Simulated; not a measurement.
```
Lattice dynamics of SnGe (model cell, started as NiAs type)
1.0
     4.11480    0.00000    0.00000
    -2.05740    3.56352    0.00000
     0.00000    0.00000    6.53018
Ge Sn
2 2
Direct
  0.00000 0.00000 0.00000
  0.00000 0.00000 0.50000
  0.33333 0.66667 0.25000
  0.66667 0.33333 0.75000
# method: DFT PBEsol, scalar-relativistic, plane waves, PAW; PAW set soft_1
# program: unnamed code
# settings of one run: cutoff 420 eV, 12×12×8 k-mesh, 3×3×2 q-mesh, Methfessel-Paxton occupations, smearing width 0.2 eV, PAW set soft 1
# cost: 5 runs, 17 min in all on 4 threads of AMD EPYC 7R13 (Zen 3), shared host (the runs of this entry)
# notes: The structure was built from a prototype and need not be the compound’s stable phase. The program’s warnings: phonon interpolation lacks quadrupole term. With no gap, or one that is small against the smearing, the frequencies hang on the k mesh and the smearing, most of all near Kohn anomalies. Spin-orbit coupling is left out, which can matter for the heavy elements here. The PAW files were made for PBE and serve the other functionals too. The starting cell was built on a prototype and not taken from a measurement, so the phase need not exist. These are harmonic frequencies at zero temperature: [rest of the remark cut]
# space group after relaxation (within 0.01 Å): P6_3/mmc
# volume per atom: 23.9 Å³
# electronic character: no gap on this mesh
# highest optical mode at the zone centre (no LO-TO term): 147 cm⁻¹
# lowest optical zone-centre mode: 87.8 cm⁻¹
# lowest mode on the q mesh (acoustic modes at Γ apart): 24.7 cm⁻¹
# highest frequency on the path or at a solved wavevector: 159 cm⁻¹
# zero-point energy per atom: 17.9 meV
# heat capacity at 300 K: 24.4 J/(mol atoms K)
# vibrational entropy at 300 K: 47.6 J/(mol atoms K)
# Debye temperature (second moment): 194 K
# imaginary modes on the 3×3×2 q mesh: none
```

[Logs are printed without paths, hosts, clocks, repeated set-up lines and the standing remarks that a program may print on its own settings, such as how far it seeks lower states.]

[Hosts, paths, dates, database ids (printed as entryN), source tags and the programs' standing remarks are cut or masked in the printed files.]
